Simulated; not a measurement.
# Effective band structure of Y7ScS8 (Y on 88 % of the Sc sites, one arrangement), part 2 of 3

How much of the parent's band structure survives the second element in Y7ScS8 (Y on 88 % of the Sc sites, one arrangement)?

DFT, PBE, plane-wave PAW, default files, scalar-relativistic.

So far: The starting structure; Relaxation.

The structure was built from a prototype and need not be the compound's stable phase.

## 3. Unfolding onto the small cell

The supercell folds the bands of 8 small cells together. Projecting each state on the small cell's wave vectors undoes that and gives the initial-state part of what angle-resolved photoemission maps, without matrix elements.

input.yaml

```yaml
crystal:
  lattice:
    - [0.0, -5.4471375, -5.4471375]
    - [5.4471375, 5.4471375, 0.0]
    - [5.4471375, 0.0, 5.4471375]
  atoms:
    - { symbol: "Y", position: [0.25, 0.25, 0.25] }
    - { symbol: "Y", position: [0.25, 0.75, 0.25] }
    - { symbol: "Y", position: [0.25, 0.25, 0.75] }
    - { symbol: Sc, position: [0.25, 0.75, 0.75] }
    - { symbol: "Y", position: [0.75, 0.25, 0.25] }
    - { symbol: "Y", position: [0.75, 0.75, 0.25] }
    - { symbol: "Y", position: [0.75, 0.25, 0.75] }
    - { symbol: "Y", position: [0.75, 0.75, 0.75] }
    - { symbol: S, position: [0.4939252613, -0.0060747387, -0.0060747387] }
    - { symbol: S, position: [0.4939252613, 0.5060747387, -0.0060747387] }
    - { symbol: S, position: [0.4939252613, -0.0060747387, 0.5060747387] }
    - { symbol: S, position: [0.5, 0.5, 0.5] }
    - { symbol: S, position: [0.0, 0.0, 0.0] }
    - { symbol: S, position: [0.0060747387, 0.5060747387, -0.0060747387] }
    - { symbol: S, position: [0.0060747387, -0.0060747387, 0.5060747387] }
    - { symbol: S, position: [0.0060747387, 0.5060747387, 0.5060747387] }
kpoints:
  mp_grid: { grid: [4, 4, 4] }
scf:
  occupations: { method: fermi_dirac, width: 0.02 }
  n_extra_bands: 17
hamiltonian:
  xc: pbe
  pseudopotentials: { kind: paw }
output:
  forces: true
  stress: true
  efg: { contact_densities: true }
  dos:
    projected: true
    de: 0.05
    e_range: [-30, 12]
    method: { smearing: { sigma: 0.1, scheme: gaussian } }
  eigenstates:
    kpoints:
      - [0.0, 0.0, 0.0]
      - [-0.1, 0.1, 0.0]
      - [-0.2, 0.2, 0.0]
      - [-0.3, 0.3, 0.0]
      - [-0.4, 0.4, 0.0]
      - [-0.5, 0.5, 0.0]
      # [... 31 more points ...]
      - [0.0, 0.25, 0.25]
      - [0.0, 0.125, 0.125]
    e_range: [-12.0, 8.0]
    unfold: { supercell_matrix: [[-2, 0, 0], [0, 0, 2], [0, 2, 0]] }
```

Launch:

```
> dft run input.yaml --threads 4 --pin off --max-ram 12288MiB --backend cpu --events-out ev --progress --plain --runs-dir out
```

Numbers of over 12 decimals in the logs are rounded to 6 here.

What it wrote:

```text
[...]
Y: output.efg is read without spin–orbit coupling, which moves field gradients at and beside such atoms by some per cent and up to a factor of two; PAW files take it under magnetization.noncollinear and magnetization.spin_orbit
[...]
Crystal: 16 atoms, lattice volume = 323.247 Å³
Basis set: ecut = 420 eV, 6303 PW (Γ), exchange–correlation on 108×108×108 points (8 copies of the dense FFT grid, shifted against one another)
Bands: 85, of which v1, the nominal top of the filled ones, is band 68 counted from 1 (67 counted from 0)
Symmetry: 48 space group operations
[...]
k-points: 8 of 64
[...]
SCF iter   1: F=—  HF=-36324.903429 eV  |F-HF|=—  |Δ(HF+E_count)|=         —  Δρ=1.06e-3  dr2=5.89e-3  ethr=1.77e-3  ⟨swp⟩=7.6  Hψ=2707  notcnv=0  defer=5
[...]
SCF iter   6: F=-36324.897625 eV  HF=-36324.897625 eV  |F-HF|=8.81e-9  |Δ(HF+E_count)|=   1.46e-8  Δρ=2.67e-6  dr2=3.03e-8  ethr=7.35e-11  ⟨swp⟩=17.6  Hψ=3081  notcnv=0
SCF 1 converged in 6 iterations: F = -36324.897625 eV  dr2 = 3.03e-8
[...]
NSCF: frozen V_eff on 39 k-points
SCF converged after 6 iterations
Free energy (F): -36324.897625 eV
[...]
Internal energy: -36324.884287 eV  (E = F + TS)
E sigma→0 (E₀):  -36324.890956 eV
Entropy (-TS):   -0.013338 eV (-0.834 meV/atom)
Fermi energy:    12.476809 eV
[...]
--- Forces (eV/Å), atoms counted from 1 ---
  atom   1  Y      0.00000000    -0.00000000     0.00000000
  atom   2  Y      0.00000000    -0.00000000     0.00000000
  atom   3  Y      0.00000000    -0.00000000     0.00000000
  atom   4  Sc     0.00000000    -0.00000000     0.00000000
  atom   5  Y      0.00000000     0.00000000    -0.00000000
  atom   6  Y      0.00000000    -0.00000000     0.00000000
  atom   7  Y      0.00000000     0.00000000     0.00000000
  atom   8  Y      0.00000000    -0.00000000    -0.00000000
  atom   9  S      0.02855850    -0.00000000    -0.00000000
  atom  10  S     -0.00000000    -0.02855850     0.00000000
  atom  11  S      0.00000000     0.00000000    -0.02855850
  atom  12  S      0.00000000    -0.00000000     0.00000000
  atom  13  S      0.00000000     0.00000000     0.00000000
  atom  14  S     -0.00000000    -0.00000000     0.02855850
  atom  15  S      0.00000000     0.02855850     0.00000000
  atom  16  S     -0.02855850     0.00000000    -0.00000000
  max |Σ_I F_I| component: 3.47e-17 eV/Å
--- Stress (GPa, compression-positive) ---
        2.741150      -0.000000       0.000000
        0.000000       2.741150       0.000000
        0.000000       0.000000       2.741150
  P = ⅓ Tr σ = 2.7411 GPa (27.411 kbar)
--- PAW observables at the nuclei: V_zz in 10²¹ V/m², potentials from the cell's mean, atoms counted from 1 ---
  atom   1  Y  V_zz =    -0.214150   η = 0.4918   by run symmetry: allowed
            electrostatic potential = -5716.881219 V   contact ρ = 443884.345469 e/Å³
  atom   2  Y  V_zz =    -0.214150   η = 0.4918   by run symmetry: allowed
            electrostatic potential = -5716.881219 V   contact ρ = 443884.345469 e/Å³
  atom   3  Y  V_zz =    -0.214150   η = 0.4918   by run symmetry: allowed
            electrostatic potential = -5716.881219 V   contact ρ = 443884.345469 e/Å³
  atom   4  Sc V_zz =    -0.000000   η = 0.0000   by run symmetry: forbidden
            electrostatic potential = -2371.385853 V   contact ρ = 48552.167011 e/Å³
  atom   5  Y  V_zz =    -0.000000   η = 0.0000   by run symmetry: forbidden
            electrostatic potential = -5716.613690 V   contact ρ = 443882.492455 e/Å³
  atom   6  Y  V_zz =    -0.214150   η = 0.4918   by run symmetry: allowed
            electrostatic potential = -5716.881219 V   contact ρ = 443884.345469 e/Å³
  atom   7  Y  V_zz =    -0.214150   η = 0.4918   by run symmetry: allowed
            electrostatic potential = -5716.881219 V   contact ρ = 443884.345469 e/Å³
  atom   8  Y  V_zz =    -0.214150   η = 0.4918   by run symmetry: allowed
            electrostatic potential = -5716.881219 V   contact ρ = 443884.345469 e/Å³
  atom   9  S  V_zz =    +1.298111   η = 0.0000   by run symmetry: allowed
            electrostatic potential = -1637.389259 V   contact ρ = 19763.801845 e/Å³
  atom  10  S  V_zz =    +1.298111   η = 0.0000   by run symmetry: allowed
            electrostatic potential = -1637.389259 V   contact ρ = 19763.801845 e/Å³
  atom  11  S  V_zz =    +1.298111   η = 0.0000   by run symmetry: allowed
            electrostatic potential = -1637.389259 V   contact ρ = 19763.801845 e/Å³
  atom  12  S  V_zz =    +0.000000   η = 0.0000   by run symmetry: forbidden
            electrostatic potential = -1637.398740 V   contact ρ = 19763.663061 e/Å³
  atom  13  S  V_zz =    +0.000000   η = 0.0000   by run symmetry: forbidden
            electrostatic potential = -1637.398740 V   contact ρ = 19763.663061 e/Å³
  atom  14  S  V_zz =    +1.298111   η = 0.0000   by run symmetry: allowed
            electrostatic potential = -1637.389259 V   contact ρ = 19763.801845 e/Å³
  atom  15  S  V_zz =    +1.298111   η = 0.0000   by run symmetry: allowed
            electrostatic potential = -1637.389259 V   contact ρ = 19763.801845 e/Å³
  atom  16  S  V_zz =    +1.298111   η = 0.0000   by run symmetry: allowed
            electrostatic potential = -1637.389259 V   contact ρ = 19763.801845 e/Å³
--- Band table (eV; the first three rows and the last of 8) ---
  k-point 0: bands = [... 64 lower, 10.1619, 10.1619, 10.1619, 12.2794, 12.2794, 12.2794, 13.0507, 13.0507, ... 13 higher]
  k-point 1: bands = [... 64 lower, 10.7919, 10.7944, 10.7944, 12.4498, 12.5752, 12.5752, 13.4408, 13.5019, ... 13 higher]
  k-point 2: bands = [... 64 lower, 11.9976, 12.0229, 12.0229, 12.1071, 12.1131, 12.1131, 12.7940, 12.8135, ... 13 higher]
  k-point 7: bands = [... 64 lower, 11.9598, 11.9729, 11.9937, 11.9937, 13.2602, 13.4515, 13.4563, 13.4563, ... 13 higher]
```

Elapsed: 25 s, on 4 threads of Arm Neoverse V1, shared host; peak memory 1.3 GiB; 96 s of CPU time.

This step gave:

```yaml
pressure: 2.741 GPa
zero_of_energy: Fermi level
share_of_occupied_states_in_no_projected_shell: 0.0055 of the occupied states in the window
dos_at_the_fermi_level: 9.568 states/eV/cell
```

A(k,E), total over k along the path and E. Zero: Fermi level.

Ten even steps from '_' (0.00 eV⁻¹) to '@' (3.76 eV⁻¹), each cell a mean:
```
::::--==..::----..____::++----::--::----..======--..__::..--
::--**==--..__________..::++====--::==::==--____--++==..____
####==________________..__::++++++##==**==________..--..____
@@++________________________..++@@@@@@--______________::____
..::::____________..::____________..________________________
______::..______....____________________________________::__
________::::::::::______________________________________..::
____________....__________________________________________..
%%++..__________________________++%%--______________________
::==******++====..__________..**++::**--__________________==
__..____..::::--++----....--++--..__..==++..____________++--
____::__________..----++**--::..______::::**********####::__
______::::----------++::__..::__________..____..__::--::::--
________..____________::--::____________..::____::::________
__________________________________________..----..__________
____________________________________________________________
____________________________________________________________
____________________________________________________________
____________________________________________________________
____________________________________________________________
____________________________________________________________
____________________________________________________________
```
Columns: k along the path (Å⁻¹) from 0 to 5.18 (not evenly spaced); rows upwards: E (eV) from -11.7 to 2.00.

Peaks of A(k,E) at the labelled points: for each region the eleven nearest the zero at most, each over 6 % of that point's highest, and the highest may be left out; weight and spread sum the levels within three half widths or 0.3 eV, so near peaks share levels. Peaks of the spectral function:

```csv
point,weight on,E (eV),A (1/eV),weight near the peak,rms spread of levels (eV)
Γ,total,-3.38,9.419,2.955,0
Γ,total,-0.2,9.377,2.91,0
Γ,total,0.58,6.12,1.865,0
Γ,total,1.4,3.107,1.014,0.062
Γ,total,1.84,0.632,0.22,0.128
X,total,-5.64,3.157,0.982,0
X,total,-4.2,4.19,1.973,0.076
X,total,-4.08,4.2,1.973,0.076
X,total,-2.32,3.17,0.991,0
X,total,1.62,2.054,0.78,0.108
X,total,1.92,1.62,1.112,0.154
U,total,-5.58,4.632,1.886,0.062
U,total,-4.72,2.939,0.985,0.039
U,total,-0.58,3.115,0.979,0
U,total,1.98,0.405,0.17,0.072
K,total,-5.58,4.632,1.886,0.062
K,total,-4.72,2.939,0.985,0.039
K,total,-0.58,3.115,0.979,0
K,total,1.98,0.405,0.17,0.072
L,total,-7.16,2.756,0.992,0.047
L,total,-5.3,4.921,1.98,0.093
L,total,1.88,2.592,1.611,0.119
L,total,2.04,3.197,1.574,0.106
W,total,-5.42,6.039,2.904,0.111
W,total,-5.22,4.494,2.919,0.114
W,total,0.72,3.429,1.84,0.093
W,total,0.9,3.862,1.966,0.119
```

The DOS has structure finer than the step of the table below, so its rows give means over 2 eV, whole bins alone (the curve runs from -30.0 to 1.82 eV). Peaks (eV: height): total -29.2: 30.4, -23.4: 118, -14.2: 29.6, -5.2: 36.4; S 3p -6.4: 10.2, -6.1: 11.2, -5.2: 26.6; Y 4d -5.1: 8.21, -0.6: 6.94, 0.2: 7.87, 1.1: 13.4; Sc 3d -4.9: 1.12, -0.6: 1.10, 0.2: 1.85, 1.1: 4.48; Y 5p* -14.2: 0.881, -5.2: 0.655, 0.2: 0.660, 1.1: 1.67.

* holds the states left over by the projection beside any projected weight of its own, shared among the starred shells. Table of DOS by E, zero at the Fermi level; means over each step; 7 of 11 lines; values in states/eV/cell:

```csv
E (eV),total,S 3p,Y 4d,Sc 3d,Y 5p*,Y 5s,S 3s
-28,0.168,0.00110,3.2e-4,0,0,2.1e-4,2.6e-4
-26,0,0,0,0,0,0,0
-24,21.0,0.293,0.0953,0.00545,0,0.0660,0.127
-22,0.00478,3.2e-5,0,0,0,0,0
-20,0,0,0,0,0,0,0
-18,0,0,0,0,0,0,0
-16,0.120,1.6e-4,3.2e-4,6.0e-6,0.00121,0.0407,0.0723
-14,7.88,0.0123,0.936,0.0698,0.221,0.563,5.98
-12,0,0,0,0,0,0,0
-10,0,0,0,0,0,0,0
-8,0.143,0.0854,0.0338,0.00173,4.6e-4,0.0159,4.5e-4
-6,14.0,9.96,2.58,0.217,0.247,0.712,0.107
-4,9.90,7.83,1.57,0.253,0.180,0.0297,0.0285
-2,1.40,0.129,1.07,0.131,0.0567,0.00252,0.00214
0,6.84,0.575,4.49,1.15,0.393,0.102,0.0578
```

Sums over each group's atoms; a table of it gives point samples, which can step over narrow peaks. The DOS of the group by E, zero at the Fermi level; 7 of 13 lines; values in states/eV:

```csv
E (eV),S9: S 3p,Y1: Y 4d,S12: S 3p,Sc4: Sc 3d,Y5: Y 4d,Y1: Y 5s,S9: S 3s
-26,0,0,0,0,0,0,0
-24,0.00184,0.00104,3.9e-4,6.0e-5,1.0e-4,7.5e-4,0.00279
-22,0,0,0,0,0,0,0
-20,0,0,0,0,0,0,0
-18,0,0,0,0,0,0,0
-16,0,0,0,0,0,0,0
-14,0.0142,1.45,0.00343,0.196,0.227,0.366,10.2
-12,0,0,0,0,0,0,0
-10,0,0,0,0,0,0,0
-8,0,0,0,0,0,0,0
-6,6.46,1.53,2.20,0.149,0.199,0.949,0.0845
-4,4.10,0.528,1.11,0.0725,0.0980,0.0116,0.0120
-2,0.00399,0.335,0.00145,0.0426,0.0556,2.1e-4,9.0e-5
0,0.675,5.43,0.226,1.37,1.02,0.122,0.0629
```

Simulated valence spectra by photon energy, shown to 13 eV, since a deeper line would dwarf them at some energies; the 100 % can be that line's tail at the edge; this run's widths, added to any smearing of the DOS itself: Gaussian 0.2 eV, Lorentzian 0.2 eV plus 0.08 an eV of depth. The intensity by binding energy, zero at the Fermi level; values in % of the maximum within 13 eV:

```csv
binding energy (eV),21.2 eV,60 eV,1486.7 eV,5950 eV
-1.0,1.85,1.41,2.38,4.43
-0.5,4.12,2.67,3.78,5.81
0.0,36.5,20.5,22.5,23.2
0.5,52.0,25.8,31.2,29.9
1.0,28.9,13.7,18.4,18.1
1.5,24.6,11.1,16.1,16.4
2.0,11.9,6.31,9.19,11.0
2.5,6.71,5.13,6.87,9.51
3.0,6.90,7.07,8.31,11.3
3.5,13.9,15.7,16.3,19.1
4.0,34.6,39.0,38.4,40.2
4.5,70.6,75.5,73.3,73.4
5.0,99.6,99.5,99.6,99.4
5.5,67.2,67.4,71.1,78.8
6.0,46.7,48.5,53.2,69.6
6.5,35.7,35.5,41.0,58.0
7.0,18.1,17.7,21.8,33.2
7.5,7.73,8.01,11.1,19.3
8.0,4.12,4.69,7.62,15.3
8.5,2.64,3.37,6.42,14.4
9.0,1.87,2.73,6.05,14.7
9.5,1.41,2.43,6.10,15.8
10.0,1.10,2.32,6.48,17.6
10.5,0.888,2.38,7.18,20.2
11.0,0.733,2.61,8.31,24.0
11.5,-,3.08,10.1,29.7
12.0,-,3.96,13.1,39.1
12.5,-,5.64,18.4,55.9
```

Maxima picked by a test of local sharpness, so broad peaks and shoulders can be missing; peaks within 0.45 eV of a curve's cut are left out. Valence peaks, by row:

```csv
photon energy (eV),binding energy (eV),height (% of the maximum within 13 eV),main shell,its share (%)
21.2,5,100,Y 4d,48.15
21.2,1.2,32.18,Y 4d,86.17
21.2,0.5,53.09,Y 4d,85.78
21.2,0.15,48.25,Y 4d,83.58
60,29.05,8.395,Sc 3p,73.8
60,23.45,60.03,Y 4p,96.56
60,14.25,32.82,S 3s,86.89
60,4.95,100,S 3p,79.48
60,1.2,14.68,Sc 3d,59.94
60,0.5,26.26,Sc 3d,68.95
60,0.15,26.74,Sc 3d,70
1487,29.05,52.1,Sc 3p,71.08
1487,23.45,435.5,Y 4p,98.86
1487,14.25,101.2,S 3s,86.22
1487,5,100,S 3p,67.26
1487,1.2,20.29,Y 4d,78.05
1487,0.5,31.77,Y 4d,81.82
1487,0.15,29.26,Y 4d,78.69
5950,28.8,94.53,Y 4p,52.16
5950,23.45,1341,Y 4p,99.25
5950,14.25,313.3,S 3s,89.37
5950,5.05,100,S 3p,61.59
5950,1.2,19.66,Y 4d,61.4
5950,0.5,30.36,Y 4d,65.3
5950,0.15,29.12,Y 4d,60.28
```

The intensity has structure finer than the step of the table below, so its rows give means over 1 eV, whole bins alone (the curve runs from -30.0 to 1.43 eV). Peaks (eV: height): Y L-beta2 -14.3: 22.1, -5.1: 100.0, -0.6: 83.2; Sc L-alpha -4.9: 83.1, -0.2: 99.7; S K-beta -5.0: 100.0; S L2,3 -14.3: 99.6.

Shapes are the site's partial DOS without matrix elements, which overweights lines from ligand s bands. The intensity by emission energy less the core level's binding energy, zero at the Fermi level; means over each step; values in % of the unpolarised maximum:

```csv
emission energy less the core level's binding energy (eV),Y L-beta2,Sc L-alpha,S K-beta,"S L2,3"
-29,0.685,0.0730,0.205,0.276
-28,0.777,0.0878,0.218,0.310
-27,0.922,0.112,0.255,0.377
-26,1.19,0.158,0.361,0.517
-25,1.68,0.270,0.623,0.860
-24,2.32,0.522,1.13,1.62
-23,2.45,0.543,1.18,1.63
-22,2.10,0.327,0.696,1.12
-21,1.94,0.256,0.443,1.10
-20,2.09,0.266,0.357,1.36
-19,2.55,0.324,0.338,1.90
-18,3.44,0.450,0.352,3.01
-17,5.25,0.730,0.390,5.60
-16,9.26,1.55,0.456,14.0
-15,17.2,5.01,0.567,52.0
-14,20.8,8.77,0.695,83.0
-13,13.7,3.25,0.831,25.3
-12,8.72,1.35,1.07,8.11
-11,7.41,0.974,1.49,3.89
-10,8.27,1.02,2.23,2.29
-9,11.6,1.42,3.78,1.53
-8,20.5,2.85,8.20,1.16
-7,42.4,11.1,25.9,1.42
-6,74.9,27.7,60.6,2.30
-5,96.0,68.8,93.2,2.04
-4,64.5,28.0,52.3,0.894
-3,39.8,6.60,14.3,0.406
-2,51.4,18.4,6.06,0.343
-1,77.0,56.6,5.09,0.441
0,65.2,63.3,3.94,0.657
```

Sums over each group's atoms; left-over states aren't shared out by site. Site centres, by row:

```csv
group,element,shell,occupied states,centre of occupied part (eV),centre up to the window's top (eV)
Y1,Y,5s,2.521,-10.36,-8.862
Y1,Y,4p,34.94,-23.42,-23.42
Y1,Y,4d,13.9,-5.016,-2.451
Sc4,Sc,4s,0.425,-10.14,-7.628
Sc4,Sc,3p,5.932,-29.16,-29.16
Sc4,Sc,3d,1.996,-3.845,-0.3599
Y5,Y,5s,0.4038,-10.09,-6.885
Y5,Y,4p,5.854,-23.54,-23.54
Y5,Y,4d,2.271,-4.682,-1.815
S9,S,3s,9.541,-14.21,-13.75
S9,S,3p,27.93,-5.394,-5.151
S12,S,3s,3.137,-14.29,-13.93
S12,S,3p,9.252,-5.483,-5.279
```

Shapes are the site's partial DOS without matrix elements, which overweights lines from ligand s bands. Emission peaks, by row:

```csv
line,energy (eV),height (%)
Y L-beta2,-14.25,22.11
Y L-beta2,-5.05,100
Y L-beta2,-0.6,83.25
Sc L-alpha,-14.15,10.18
Sc L-alpha,-4.9,83.22
Sc L-alpha,-1.15,48.42
Sc L-alpha,-0.45,98.42
Sc L-alpha,-0.2,100
S K-beta,-5,100
"S L2,3",-14.25,100
```

The spectra weight each projected shell by its atomic cross section (Dirac–Hartree–Slater) and angular factor, for linear light with the analyser at 54.7° from the polarisation. Broadening, on top of any smearing of the DOS itself: a Gaussian of 0.2 eV and a Lorentzian of 0.2 eV plus 0.08 times the binding energy (full widths), Fermi edge at 20 K. Curves are cut 10 eV under the photon energy, above any shell that the free atom's threshold puts out of reach, or at the lower edge of the window: 11.2 eV at 21.2 eV, 30 eV at 60 eV, 30 eV at 1486.7 eV and 30 eV at 5950 eV. A star in tables and legends marks shells that hold the states left over by the projection (0.5 % of the filled ones), a stand-in for orbitals that the files don't project on. Dipole terms alone, which is rough above 3 keV; no background, satellites or final-state effects.

How the area divides among the shells (%):

```csv
shell,21.2 eV,60 eV,1486.7 eV,5950 eV
Y 4p,0.0,34.1,69.5,79.2
Y 4d,56.8,3.4,5.6,1.6
Sc 3p,0.0,3.2,5.2,2.4
Sc 3d,5.4,10.6,0.1,0.0
S 3s,0.0,12.7,10.7,12.7
S 3p,37.6,35.5,8.2,2.8
```

Cross sections used, in Mb an electron:

```csv
shell,21.2 eV,60 eV,1486.7 eV,5950 eV
Y 4p,-,0.17,0.0021,6.8e-5
Y 4d,4.2,0.040,4.0e-4,3.3e-6
Sc 3p,-,0.15,0.0015,2.0e-5
Sc 3d,3.1,1.0,5.7e-5,1.7e-7
S 3s,-,0.19,9.8e-4,3.4e-5
S 3p,1.1,0.18,2.5e-4,2.5e-6
```

(Continued in part 3 of 3.)

[Logs are printed without paths, hosts, clocks, repeated set-up lines and the standing remarks that a program may print on its own settings, such as how far it seeks lower states.]

[Hosts, paths, dates, database ids (printed as entryN), source tags and the programs' standing remarks are cut or masked in the printed files.]

[Maps of the electrostatic potential energy from the program leave out the sawtooth potential of an applied field or a dipole correction, so their vacuum need not be flat; work functions include it.]
